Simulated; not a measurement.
# BiCl3 bilayer (AA) in a perpendicular field, part 2 of 3

Aim: how the BiCl3 bilayer (AA) screens a field along its normal, and what the field does to its bands. A positive field points along +c.

Plane-wave DFT, PBE-D3(BJ), built-in PAW.

So far, gap on the k-mesh (eV): step 2 (relaxing the slab) 3.24.

## Step 3: Atoms held, field 0, start network

A sawtooth potential applies the field, turning back in the middle of the vacuum. With the dipole correction the typed value is the field outside the slab. The induced dipole is small, so the SCF threshold is tight.

The cell differs from the one that the last finished run ended in (c 48.446 → 27.164 Å).

Contents of input.yaml:

```yaml
crystal:
  lattice:
    - [6.9608308818, 0.0, 0.0]
    - [-3.4804154409, 6.0282563751, 0.0]
    - [0.0, 0.0, 27.1644318402]
  atoms:
    - { symbol: Cl, position: [0.6404027654, 0.0, 0.3313155988] }
    - { symbol: Cl, position: [0.0, 0.6404027654, 0.3313155988] }
    - { symbol: Cl, position: [0.3595972346, 0.3595972346, 0.3313155988] }
    - { symbol: Bi, position: [0.3333333333, 0.6666666667, 0.3895237546] }
    - { symbol: Bi, position: [0.6666666667, 0.3333333333, 0.3895237546] }
    - { symbol: Cl, position: [0.3415550297, 0.0, 0.4450996172] }
    - { symbol: Cl, position: [0.0, 0.3415550297, 0.4450996172] }
    - { symbol: Cl, position: [0.6584449703, 0.6584449703, 0.4450996172] }
    - { symbol: Cl, position: [0.6584449703, 0.0, 0.5549003828] }
    - { symbol: Cl, position: [0.0, 0.6584449703, 0.5549003828] }
    - { symbol: Cl, position: [0.3415550297, 0.3415550297, 0.5549003828] }
    - { symbol: Bi, position: [0.3333333333, 0.6666666667, 0.6104762454] }
    - { symbol: Bi, position: [0.6666666667, 0.3333333333, 0.6104762454] }
    - { symbol: Cl, position: [0.3595972346, 0.0, 0.6686844012] }
    - { symbol: Cl, position: [0.0, 0.3595972346, 0.6686844012] }
    - { symbol: Cl, position: [0.6404027654, 0.6404027654, 0.6686844012] }
kpoints:
  mp_grid: { grid: [12, 12, 1] }
  band_path:
    path: [[0, 0, 0], [0.5, 0, 0], [0.33333333, 0.33333333, 0], [0, 0, 0]]
    npoints: 16
hamiltonian:
  xc: pbe
  dispersion: d3bj
scf:
  occupations: { method: fermi_dirac, width: 0.02585 }
  convergence: { dr2_threshold: 1.0e-10 }
efield:
  axis: 3
  dipole_correction: true
  ramp_position: 0.97
  ramp_width: 0.06
  amplitude: 0
output:
  dos: { projected: true, e_range: [-6, 5] }
  bader: true
  write_potential: true
  write_density: true
  volumetric_format: npy
  elf: true
```

On the command line:

```bash
dft run input.yaml --threads 4 --pin off --max-ram 12288MiB --backend cpu --events-out ev --progress --plain --runs-dir out
```

Numbers of over 12 decimals in the logs are rounded to 6 here.

What it wrote:

```text
[...]
Crystal: 16 atoms, lattice volume = 1139.865 Å³
Basis set: ecut = 420 eV, 22285 PW (Γ)
Bands: 88, of which v1, the nominal top of the filled ones, is band 72 counted from 1 (71 counted from 0)
Symmetry: 6 space group operations
k-points: 19 of 144 (time reversal used)
[...]
SCF iter   1: F=—  HF=-62558.771004 eV  |F-HF|=—  |Δ(HF+E_count)|=         —  Δρ=6.95e-4  dr2=2.58e-2  ethr=1.77e-3  p=0.000 e·Å  D=4.57e-14 V/Å  ΔV_dip=-0.00 eV  dr2_dipole=3.37e-9  V_vac-E_F(+/−)=6.09/6.09 eV  ⟨swp⟩=13.2  Hψ=9328  notcnv=0  defer=22
efield: sawtooth ramp at fractional position 0.9700 (set: `efield.ramp_position`, or a place that a band, a saddle search or an elastic batch's reference lends), width 0.0600; the density the first Hamiltonian is built on has a dipole p = 0.000 e·Å; the dipole correction subtracts the counter field D = 4.57e-14 V/Å, which shifts the + side's vacuum level by -0.00 eV against the − side's; the planar-averaged density in the ramp window peaks in size at 2.5e-6 e/Å³
[...]
SCF iter   2: F=—  HF=-62558.775622 eV  |F-HF|=—  |Δ(HF+E_count)|=   4.62e-3  Δρ=5.44e-4  dr2=1.08e-2  ethr=1.79e-5  p=-0.000 e·Å  D=-7.91e-6 V/Å  ΔV_dip=0.00 eV  dr2_dipole=4.82e-9  V_vac-E_F(+/−)=6.01/6.01 eV  ⟨swp⟩=3.0  Hψ=3746  notcnv=0  defer=188
[...]
SCF iter  11: F=-62558.775809 eV  HF=-62558.775809 eV  |F-HF|=3.64e-11  |Δ(HF+E_count)|=  8.73e-11  Δρ=2.54e-8  dr2=2.31e-11  ethr=1.00e-12  p=0.000 e·Å  D=2.00e-7 V/Å  ΔV_dip=-0.00 eV  dr2_dipole=6.62e-12  V_vac-E_F(+/−)=6.02/6.02 eV  ⟨swp⟩=2.0  Hψ=3110  notcnv=0
SCF 1 converged in 11 iterations: F = -62558.775809 eV  dr2 = 2.31e-11
[...]
NSCF: frozen V_eff on 49 k-points
efield: sawtooth ramp at fractional position 0.9700 (kept from the solve that this one continues, or follows in the run), width 0.0600; the density the first Hamiltonian is built on has a dipole p = 0.000 e·Å; the dipole correction subtracts the counter field D = 2.00e-7 V/Å, which shifts the + side's vacuum level by -0.00 eV against the − side's; the planar-averaged density in the ramp window peaks in size at 1.9e-6 e/Å³
[...]
SCF converged after 11 iterations
Free energy (F): -62558.775809 eV
[...]
Internal energy: -62558.775809 eV  (E = F + TS)
E sigma→0 (E₀):  -62558.775809 eV
Fermi energy:    -1.730966 eV
Dipole field:    D = -0.000001 V/Å  (p = -0.000008 e·Å, saw-weighted, corrected)
Work function:   Φ+ = 6.0195 eV   Φ− = 6.0195 eV
Levels:          The Fermi level and band energies are counted from a zero that moves with the ramp; work functions are not
[...]
--- Band table (eV; the first three rows and the last of 19) ---
  k-point 0: bands = [... 68 lower, -3.7901, -3.5914, -3.4733, -3.3776, -0.1386, -0.0307, 0.8036, 0.8036, ... 12 higher]
  k-point 1: bands = [... 68 lower, -3.7351, -3.5815, -3.4714, -3.3847, -0.0974, 0.0047, 0.8023, 0.8079, ... 12 higher]
  k-point 2: bands = [... 68 lower, -3.6376, -3.5577, -3.4723, -3.4070, 0.0077, 0.0970, 0.7917, 0.8243, ... 12 higher]
  k-point 18: bands = [... 68 lower, -3.6575, -3.6575, -3.4690, -3.4690, 0.3382, 0.3382, 0.4926, 0.4926, ... 12 higher]
--- Bader charges: 16 sites ---
  site symbol  charge [e]  shift [e]
     0     Cl     -0.5515     0.0001
     1     Cl     -0.5515     0.0001
     2     Cl     -0.5515     0.0001
     3     Bi      1.6634     0.0001
     4     Bi      1.6634     0.0001
     5     Cl     -0.5574     0.0000
     6     Cl     -0.5574     0.0000
     7     Cl     -0.5574     0.0000
     8     Cl     -0.5574     0.0000
     9     Cl     -0.5574     0.0000
    10     Cl     -0.5574     0.0000
    11     Bi      1.6634     0.0001
    12     Bi      1.6634     0.0001
    13     Cl     -0.5515     0.0001
    14     Cl     -0.5515     0.0001
    15     Cl     -0.5515     0.0001
  estimated error of the sums over rays = 2.3e-4 e
```

Elapsed: 3.6 min, on 4 threads of Arm Neoverse V1, shared host; peak memory 4.6 GiB.

The column dr2 measures how far the density is from self-consistency, as an energy; F and HF (Harris–Foulkes) agree once it is small.

Numbers from this step:

```
dipole along the normal            : -7.87e-6 e·Å
gap along the path                 : 3.239 eV
smallest direct gap along the path : 3.239 eV
ionisation energy, upper face      : 7.666 eV
electron affinity, upper face      : 4.427 eV
gap, the smaller of path and mesh  : 3.239 eV
```

Running mean over a fixed 2.7 Å (it still follows the layers) of the planar mean; the ramp of the sawtooth is left out. The electron's electrostatic potential energy less the Fermi level by z:

```tsv
z (Å)	electron's electrostatic potential energy less the Fermi level (eV)
3.5	6.02
4.0	6.02
4.5	6.02
5.0	6.02
5.5	6.02
6.0	6.01
6.5	5.95
7.0	5.61
7.5	4.39
8.0	2.64
8.5	1.19
9.0	-0.639
9.5	-2.89
10.0	-3.90
10.5	-3.85
11.0	-4.02
11.5	-3.52
12.0	-1.44
12.5	0.623
13.0	1.91
13.5	2.58
14.0	2.23
14.5	1.10
15.0	-0.676
15.5	-2.94
16.0	-4.05
16.5	-3.88
17.0	-3.90
17.5	-3.44
18.0	-1.40
18.5	0.692
19.0	2.13
19.5	3.82
20.0	5.32
20.5	5.89
21.0	6.00
21.5	6.02
22.0	6.02
22.5	6.02
23.0	6.02
23.5	6.02
24.0	6.02
```

The density of states has structure finer than the step of the table below, so its rows give means over 0.2 eV, whole bins alone (the curve runs from -6 to 3.59 eV). Peaks (eV: height): -2.83: 65.0, -2.75: 104, -2.53: 74.1, -2.44: 86.1, -2.28: 108, -1.73: 78.0, 2.52: 66.5.

Table of density of states by energy, zero at the Fermi level of the run, which the smearing sets inside the gap; means over each step:

```tsv
energy (eV)	density of states (states/eV a cell)
-5.4	0
-5.2	5.06
-5.0	22.6
-4.8	17.9
-4.6	13.9
-4.4	16.1
-4.2	15.6
-4.0	9.67
-3.8	9.28
-3.6	10.2
-3.4	1.56
-3.2	16.4
-3.0	36.2
-2.8	41.6
-2.6	41.0
-2.4	28.3
-2.2	31.5
-2.0	3.44
-1.8	36.7
-1.6	1.64
-1.4	0
-1.2	0
-1.0	0
-0.8	0
-0.6	0
-0.4	0
-0.2	0
0.0	0
0.2	0
0.4	0
0.6	0
0.8	0
1.0	0
1.2	0
1.4	0
1.6	0.667
1.8	4.03
2.0	11.1
2.2	7.64
2.4	11.8
2.6	23.9
2.8	11.4
3.0	20.6
3.2	15.4
3.4	11.6
```

Projected DOS per atom over height of the atomic layer and energy from the Fermi level. Layers: Cl3 Bi2 Cl3 Cl3 Bi2 Cl3 from below.

Values in states/eV, 22 rows by 6 columns, each cell a mean:
```
0.27 1.46 0.26 0.26 1.46 0.27
0.46 2.84 0.47 0.47 2.84 0.46
0.42 2.70 0.41 0.41 2.70 0.42
0.20 1.59 0.19 0.19 1.59 0.20
0.04 0.33 0.04 0.04 0.33 0.04
0.00 0.00 0.00 0.00 0.00 0.00
0.00 0.00 0.00 0.00 0.00 0.00
0.00 0.00 0.00 0.00 0.00 0.00
0.00 0.00 0.00 0.00 0.00 0.00
0.00 0.00 0.00 0.00 0.00 0.00
0.00 0.00 0.00 0.00 0.00 0.00
0.01 0.01 0.02 0.02 0.01 0.01
1.25 0.58 1.35 1.35 0.58 1.25
1.88 0.03 2.06 2.06 0.03 1.88
3.64 0.06 3.23 3.23 0.06 3.64
2.07 0.07 2.12 2.12 0.07 2.07
0.51 0.30 0.52 0.52 0.30 0.51
0.72 0.58 0.74 0.74 0.58 0.72
0.96 0.97 1.01 1.01 0.97 0.96
1.10 1.39 1.12 1.12 1.39 1.10
0.08 0.12 0.10 0.10 0.12 0.08
0.00 0.00 0.00 0.00 0.00 0.00
```
Columns: height of the atomic layer (Å) from 9 to 18.2 (not evenly spaced); rows upwards: energy from the Fermi level (eV) from -5.96 to 3.58.

The electronic bands at the labelled points (eV, zero at the Fermi level of the run, which the smearing sets inside the gap):

```tsv
point	band 69	band 70	band 71	band 72	band 73	band 74	band 75	band 76
Γ	-2.06	-1.86	-1.74	-1.65	1.59	1.70	2.53	2.53
halfway	-1.83	-1.80	-1.76	-1.71	1.86	1.94	2.50	2.58
M	-1.87	-1.80	-1.77	-1.74	2.07	2.20	2.31	2.37
halfway	-1.90	-1.86	-1.77	-1.72	2.04	2.17	2.21	2.33
K	-1.93	-1.93	-1.74	-1.74	2.07	2.07	2.22	2.22
halfway	-1.83	-1.80	-1.75	-1.73	1.89	2.00	2.48	2.55
Γ	-2.06	-1.86	-1.74	-1.65	1.59	1.70	2.53	2.53
```

ELF in the ca plane at fractional y = 0.333, with atoms of Cl and Bi within 0.2 Å of it. It is the smooth field of the valence electrons, not physical close to the nuclei.

Values, 10 rows by 16 columns, each cell a mean:
```
0.00 0.00 0.00 0.00 0.00 0.00 0.01 0.03 0.07 0.64 0.74 0.71 0.04 0.02 0.07 0.65
0.00 0.00 0.00 0.00 0.00 0.00 0.01 0.06 0.24 0.36 0.64 0.39 0.01 0.06 0.26 0.37
0.00 0.00 0.00 0.00 0.00 0.00 0.01 0.14 0.35 0.35 0.16 0.03 0.01 0.17 0.35 0.35
0.00 0.00 0.00 0.00 0.00 0.00 0.02 0.16 0.30 0.31 0.16 0.01 0.01 0.20 0.29 0.32
0.00 0.00 0.00 0.00 0.00 0.05 0.34 0.43 0.35 0.35 0.08 0.01 0.25 0.39 0.36 0.33
0.00 0.00 0.00 0.00 0.01 0.21 0.75 0.81 0.48 0.09 0.03 0.04 0.69 0.81 0.46 0.08
0.00 0.00 0.00 0.00 0.01 0.27 0.82 0.66 0.66 0.05 0.01 0.09 0.81 0.60 0.68 0.04
0.00 0.00 0.00 0.00 0.01 0.17 0.70 0.84 0.49 0.07 0.20 0.06 0.65 0.84 0.53 0.05
0.00 0.00 0.00 0.00 0.00 0.03 0.24 0.39 0.11 0.45 0.79 0.41 0.17 0.45 0.14 0.40
0.00 0.00 0.00 0.00 0.00 0.00 0.01 0.02 0.07 0.72 0.69 0.73 0.04 0.02 0.06 0.71
```
Columns run along c (16.0 Å, from fractional 0.07 to 0.65 of the cell), rows up along a (7.0 Å). Atoms in or near the plane, at fractional coordinates: Cl at (0.33, 0.36), Bi at (0.39, 0.67), Cl at (0.45, 0.00), Cl at (0.55, 0.34), Bi at (0.61, 0.67).

Valence density in the ca plane at fractional y = 0.333, with atoms of Cl and Bi within 0.2 Å of it. It is the smooth field of the valence electrons, not physical close to the nuclei.

Values in e/Å³, 10 rows by 16 columns, each cell a mean:
```
0.0 0.0 0.1 0.7 1.4 0.4 0.0 0.0 0.0 0.6 1.4 0.5 0.0 0.0 0.0 0.0
0.0 0.1 0.3 0.4 0.4 0.1 0.0 0.1 0.3 0.4 0.5 0.1 0.0 0.0 0.0 0.0
0.0 0.2 3.2 2.2 0.1 0.0 0.0 0.2 3.1 2.3 0.1 0.0 0.0 0.0 0.0 0.0
0.0 0.2 4.5 3.2 0.1 0.0 0.0 0.2 4.5 3.3 0.1 0.0 0.0 0.0 0.0 0.0
0.1 0.3 0.9 0.6 0.1 0.0 0.1 0.2 0.9 0.6 0.1 0.0 0.0 0.0 0.0 0.0
0.5 1.2 0.3 0.1 0.0 0.0 0.4 1.2 0.3 0.1 0.0 0.0 0.0 0.0 0.0 0.0
0.9 1.3 0.4 0.0 0.0 0.0 0.8 1.2 0.5 0.0 0.0 0.0 0.0 0.0 0.0 0.0
0.4 0.9 0.2 0.0 0.0 0.0 0.4 1.1 0.3 0.0 0.0 0.0 0.0 0.0 0.0 0.0
0.0 0.1 0.0 0.2 0.6 0.1 0.1 0.1 0.1 0.2 0.5 0.1 0.0 0.0 0.0 0.0
0.0 0.0 0.0 0.8 1.3 0.4 0.0 0.0 0.0 0.6 1.4 0.5 0.0 0.0 0.0 0.0
```
Columns run along c (16.0 Å, from fractional 0.29 to 0.88 of the cell), rows up along a (7.0 Å). Atoms in or near the plane, at fractional coordinates: Cl at (0.33, 0.36), Bi at (0.39, 0.67), Cl at (0.45, 0.00), Cl at (0.55, 0.34), Bi at (0.61, 0.67), Cl at (0.67, 0.00).

Electrostatic potential energy in the ca plane at fractional y = 0.333, with atoms of Cl and Bi within 0.2 Å of it. With pseudopotentials it is smooth inside the atoms' cores, unlike the true potential.

Ten even steps from '0' (-58 eV) to '9' (4 eV), each cell a mean:
```
99999999984003799999999999720048999999999999
99999999987446899999999999853369999999999999
99999988888889999999998888887899999999999999
99999865568999999999987556789999999999999999
99998620036899999999974101589999999999999999
99998500005899999999872000278999999999999999
99998400005899999999871000278999999999999999
99998620026899999999974000479999999999999999
99998864468999999999987545789999999999999999
99888888889999999998888888899999999999999999
98534789999999999985468999999999999999999999
96201589999999999851027999999999999999999999
96101589999999999840016999999999999999999999
97423799999999999962137999999999999999999999
99877999999999999987679999999999999999999999
99999999999999999999999999999999999999999999
99999999998778999999999999987899999999999999
99999999985224899999999999853369999999999999
99999999983002799999999999720048999999999999
```
Columns run along c (16.0 Å, from fractional 0.29 to 0.88 of the cell; values clipped at the 3rd and 97th percentile), rows up along a (7.0 Å). Atoms in or near the plane, at fractional coordinates: Cl at (0.33, 0.36), Bi at (0.39, 0.67), Cl at (0.45, 0.00), Cl at (0.55, 0.34), Bi at (0.61, 0.67), Cl at (0.67, 0.00).

The gap is 3.24 eV, with the valence edge 7.67 eV and the conduction edge 4.43 eV under the upper vacuum level. Spin-orbit coupling, left out in this run, matters for the bands of elements this heavy.

## Step 4: Single point, field 0.1 V/Å

Changes to input.yaml since step 3:

```diff
@@ -36,8 +36,6 @@
   dipole_correction: true
-  ramp_position: 0.97
-  ramp_width: 0.06
-  amplitude: 0
+  ramp_position: 0.9529
+  ramp_width: 0.0942
+  amplitude: 0.1
 output:
-  dos: { projected: true, e_range: [-6, 5] }
-  bader: true
   write_potential: true
@@ -45,2 +43 @@
   volumetric_format: npy
-  elf: true
```

What it wrote:

```text
[...]
Crystal: 16 atoms, lattice volume = 1139.865 Å³
Basis set: ecut = 420 eV, 22285 PW (Γ)
Bands: 88, of which v1, the nominal top of the filled ones, is band 72 counted from 1 (71 counted from 0)
Symmetry: 6 space group operations
k-points: 19 of 144 (time reversal used)
[...]
k-point 0: bands = [... 68 lower, -3.8044, -3.6265, -3.4510, -3.3429, -0.1936, 0.0237, 0.7587, 0.7587, ... 12 higher]
  k-point 1: bands = [... 68 lower, -3.7551, -3.6186, -3.4451, -3.3479, -0.1537, 0.0604, 0.7566, 0.7592, ... 12 higher]
  k-point 2: bands = [... 68 lower, -3.6732, -3.6017, -3.4333, -3.3631, -0.0516, 0.1555, 0.7445, 0.7629, ... 12 higher]
  k-point 18: bands = [... 68 lower, -3.6942, -3.6942, -3.4312, -3.4312, 0.2935, 0.2935, 0.5367, 0.5367, ... 12 higher]
[key lines of the parts left out:]
SCF converged after 13 iterations
Free energy (F): -62558.785543 eV
Fermi energy:    -1.734750 eV
Dipole field:    D = 0.030905 V/Å  (p = 0.194681 e·Å, saw-weighted, corrected)
```

Wall time 3.4 min (4 threads); peak memory 4 GiB.

The dipole is 0.195 e·Å, and the gap 3.149 eV.

## Step 5: Atoms held, field -0.1 V/Å

Changes to input.yaml since step 4:

```diff
@@ -38,3 +38,3 @@
   ramp_width: 0.0942
-  amplitude: 0.1
+  amplitude: -0.1
 output:
```

What it wrote:

```text
[...]
Crystal: 16 atoms, lattice volume = 1139.865 Å³
Basis set: ecut = 420 eV, 22285 PW (Γ)
Bands: 88, of which v1, the nominal top of the filled ones, is band 72 counted from 1 (71 counted from 0)
Symmetry: 6 space group operations
k-points: 19 of 144 (time reversal used)
[...]
k-point 0: bands = [... 68 lower, -3.8044, -3.6265, -3.4510, -3.3429, -0.1936, 0.0237, 0.7587, 0.7587, ... 12 higher]
  k-point 1: bands = [... 68 lower, -3.7551, -3.6186, -3.4451, -3.3479, -0.1537, 0.0604, 0.7566, 0.7592, ... 12 higher]
  k-point 2: bands = [... 68 lower, -3.6732, -3.6017, -3.4333, -3.3631, -0.0516, 0.1555, 0.7445, 0.7629, ... 12 higher]
  k-point 18: bands = [... 68 lower, -3.6942, -3.6942, -3.4312, -3.4312, 0.2935, 0.2935, 0.5367, 0.5367, ... 12 higher]
[key lines of the parts left out:]
SCF converged after 13 iterations
Free energy (F): -62558.785543 eV
Fermi energy:    -1.734750 eV
Dipole field:    D = -0.030905 V/Å  (p = -0.194682 e·Å, saw-weighted, corrected)
```

The job ended after 3.3 min (4 threads; peak memory 4 GiB).

The dipole is -0.195 e·Å, and the gap 3.149 eV.

## Step 6: Atoms held, field 0.2 V/Å

Changes to input.yaml since step 5:

```diff
@@ -38,3 +38,3 @@
   ramp_width: 0.0942
-  amplitude: -0.1
+  amplitude: 0.2
 output:
```

What it wrote:

```text
[...]
Crystal: 16 atoms, lattice volume = 1139.865 Å³
Basis set: ecut = 420 eV, 22285 PW (Γ)
Bands: 88, of which v1, the nominal top of the filled ones, is band 72 counted from 1 (71 counted from 0)
Symmetry: 6 space group operations
k-points: 19 of 144 (time reversal used)
[...]
k-point 0: bands = [... 68 lower, -3.8291, -3.7000, -3.3956, -3.2706, -0.2819, 0.1104, 0.6764, 0.6764, ... 12 higher]
  k-point 1: bands = [... 68 lower, -3.7919, -3.6939, -3.3834, -3.2734, -0.2425, 0.1473, 0.6725, 0.6758, ... 12 higher]
  k-point 2: bands = [... 68 lower, -3.7357, -3.6819, -3.3572, -3.2829, -0.1413, 0.2422, 0.6597, 0.6749, ... 12 higher]
  k-point 18: bands = [... 68 lower, -3.7634, -3.7634, -3.3552, -3.3552, 0.2109, 0.2109, 0.6173, 0.6173, ... 12 higher]
[key lines of the parts left out:]
SCF converged after 13 iterations
Free energy (F): -62558.814747 eV
Fermi energy:    -1.737290 eV
Dipole field:    D = 0.061817 V/Å  (p = 0.389406 e·Å, saw-weighted, corrected)
```

It took 3.7 min on 4 threads; peak memory 4 GiB; 15 min of CPU time.

The dipole is 0.389 e·Å, and the gap 2.989 eV.

## Step 7: Atoms held, field -0.2 V/Å

Changes to input.yaml since step 6:

```diff
@@ -38,3 +38,3 @@
   ramp_width: 0.0942
-  amplitude: 0.2
+  amplitude: -0.2
 output:
```

What it wrote:

```text
[...]
Crystal: 16 atoms, lattice volume = 1139.865 Å³
Basis set: ecut = 420 eV, 22285 PW (Γ)
Bands: 88, of which v1, the nominal top of the filled ones, is band 72 counted from 1 (71 counted from 0)
Symmetry: 6 space group operations
k-points: 19 of 144 (time reversal used)
[...]
k-point 0: bands = [... 68 lower, -3.8291, -3.7000, -3.3956, -3.2706, -0.2819, 0.1104, 0.6764, 0.6764, ... 12 higher]
  k-point 1: bands = [... 68 lower, -3.7919, -3.6939, -3.3834, -3.2734, -0.2425, 0.1473, 0.6725, 0.6758, ... 12 higher]
  k-point 2: bands = [... 68 lower, -3.7357, -3.6819, -3.3572, -3.2829, -0.1413, 0.2422, 0.6597, 0.6749, ... 12 higher]
  k-point 18: bands = [... 68 lower, -3.7634, -3.7634, -3.3552, -3.3552, 0.2109, 0.2109, 0.6173, 0.6173, ... 12 higher]
[key lines of the parts left out:]
SCF converged after 13 iterations
Free energy (F): -62558.814747 eV
Fermi energy:    -1.737290 eV
Dipole field:    D = -0.061817 V/Å  (p = -0.389406 e·Å, saw-weighted, corrected)
```

Elapsed: 3.4 min, on 4 threads; peak memory 4 GiB; 13 min of CPU time.

The dipole is -0.389 e·Å, and the gap 2.989 eV.

## Step 8: Atoms held, field 0.35 V/Å

Changes to input.yaml since step 7:

```diff
@@ -36,6 +36,8 @@
   dipole_correction: true
-  ramp_position: 0.9529
-  ramp_width: 0.0942
-  amplitude: -0.2
+  ramp_position: 0.9313
+  ramp_width: 0.1374
+  amplitude: 0.35
 output:
+  dos: { projected: true, e_range: [-6, 5] }
+  bader: true
   write_potential: true
@@ -43 +45,2 @@
   volumetric_format: npy
+  elf: true
```

What it wrote:

```text
[...]
Crystal: 16 atoms, lattice volume = 1139.865 Å³
Basis set: ecut = 420 eV, 22285 PW (Γ)
Bands: 88, of which v1, the nominal top of the filled ones, is band 72 counted from 1 (71 counted from 0)
Symmetry: 6 space group operations
k-points: 19 of 144 (time reversal used)
[...]
1     Cl     -0.5683     0.0001
     2     Cl     -0.5683     0.0001
     3     Bi      1.6633     0.0001
     4     Bi      1.6633     0.0001
     5     Cl     -0.5442     0.0000
     6     Cl     -0.5442     0.0000
     7     Cl     -0.5442     0.0000
[...]
12     Bi      1.6625     0.0001
    13     Cl     -0.5344     0.0001
    14     Cl     -0.5344     0.0001
    15     Cl     -0.5344     0.0001
  estimated error of the sums over rays = 2.3e-4 e
[key lines of the parts left out:]
SCF converged after 13 iterations
Free energy (F): -62558.895077 eV
Fermi energy:    -1.740268 eV
Dipole field:    D = 0.108219 V/Å  (p = 0.681701 e·Å, saw-weighted, corrected)
```

It took 3.9 min on 4 threads; peak memory 4.6 GiB; 16 min of CPU time.

The dipole is 0.682 e·Å, and the gap 2.722 eV.

[end of part 2 of 3]

[Logs are printed without paths, hosts, clocks, repeated set-up lines and the standing remarks that a program may print on its own settings, such as how far it seeks lower states.]

[Hosts, paths, dates, database ids (printed as entryN), source tags and the programs' standing remarks are cut or masked in the printed files.]

[Maps of the electrostatic potential energy from the program leave out the sawtooth potential of an applied field or a dipole correction, so their vacuum need not be flat; planar profiles and work functions include it.]

[The density of states shown here was stored with 400 of the rows of the run's finer table, so its peaks can read low, often by over a quarter, or be missed, and its means over a window can be off by a tenth or more.]
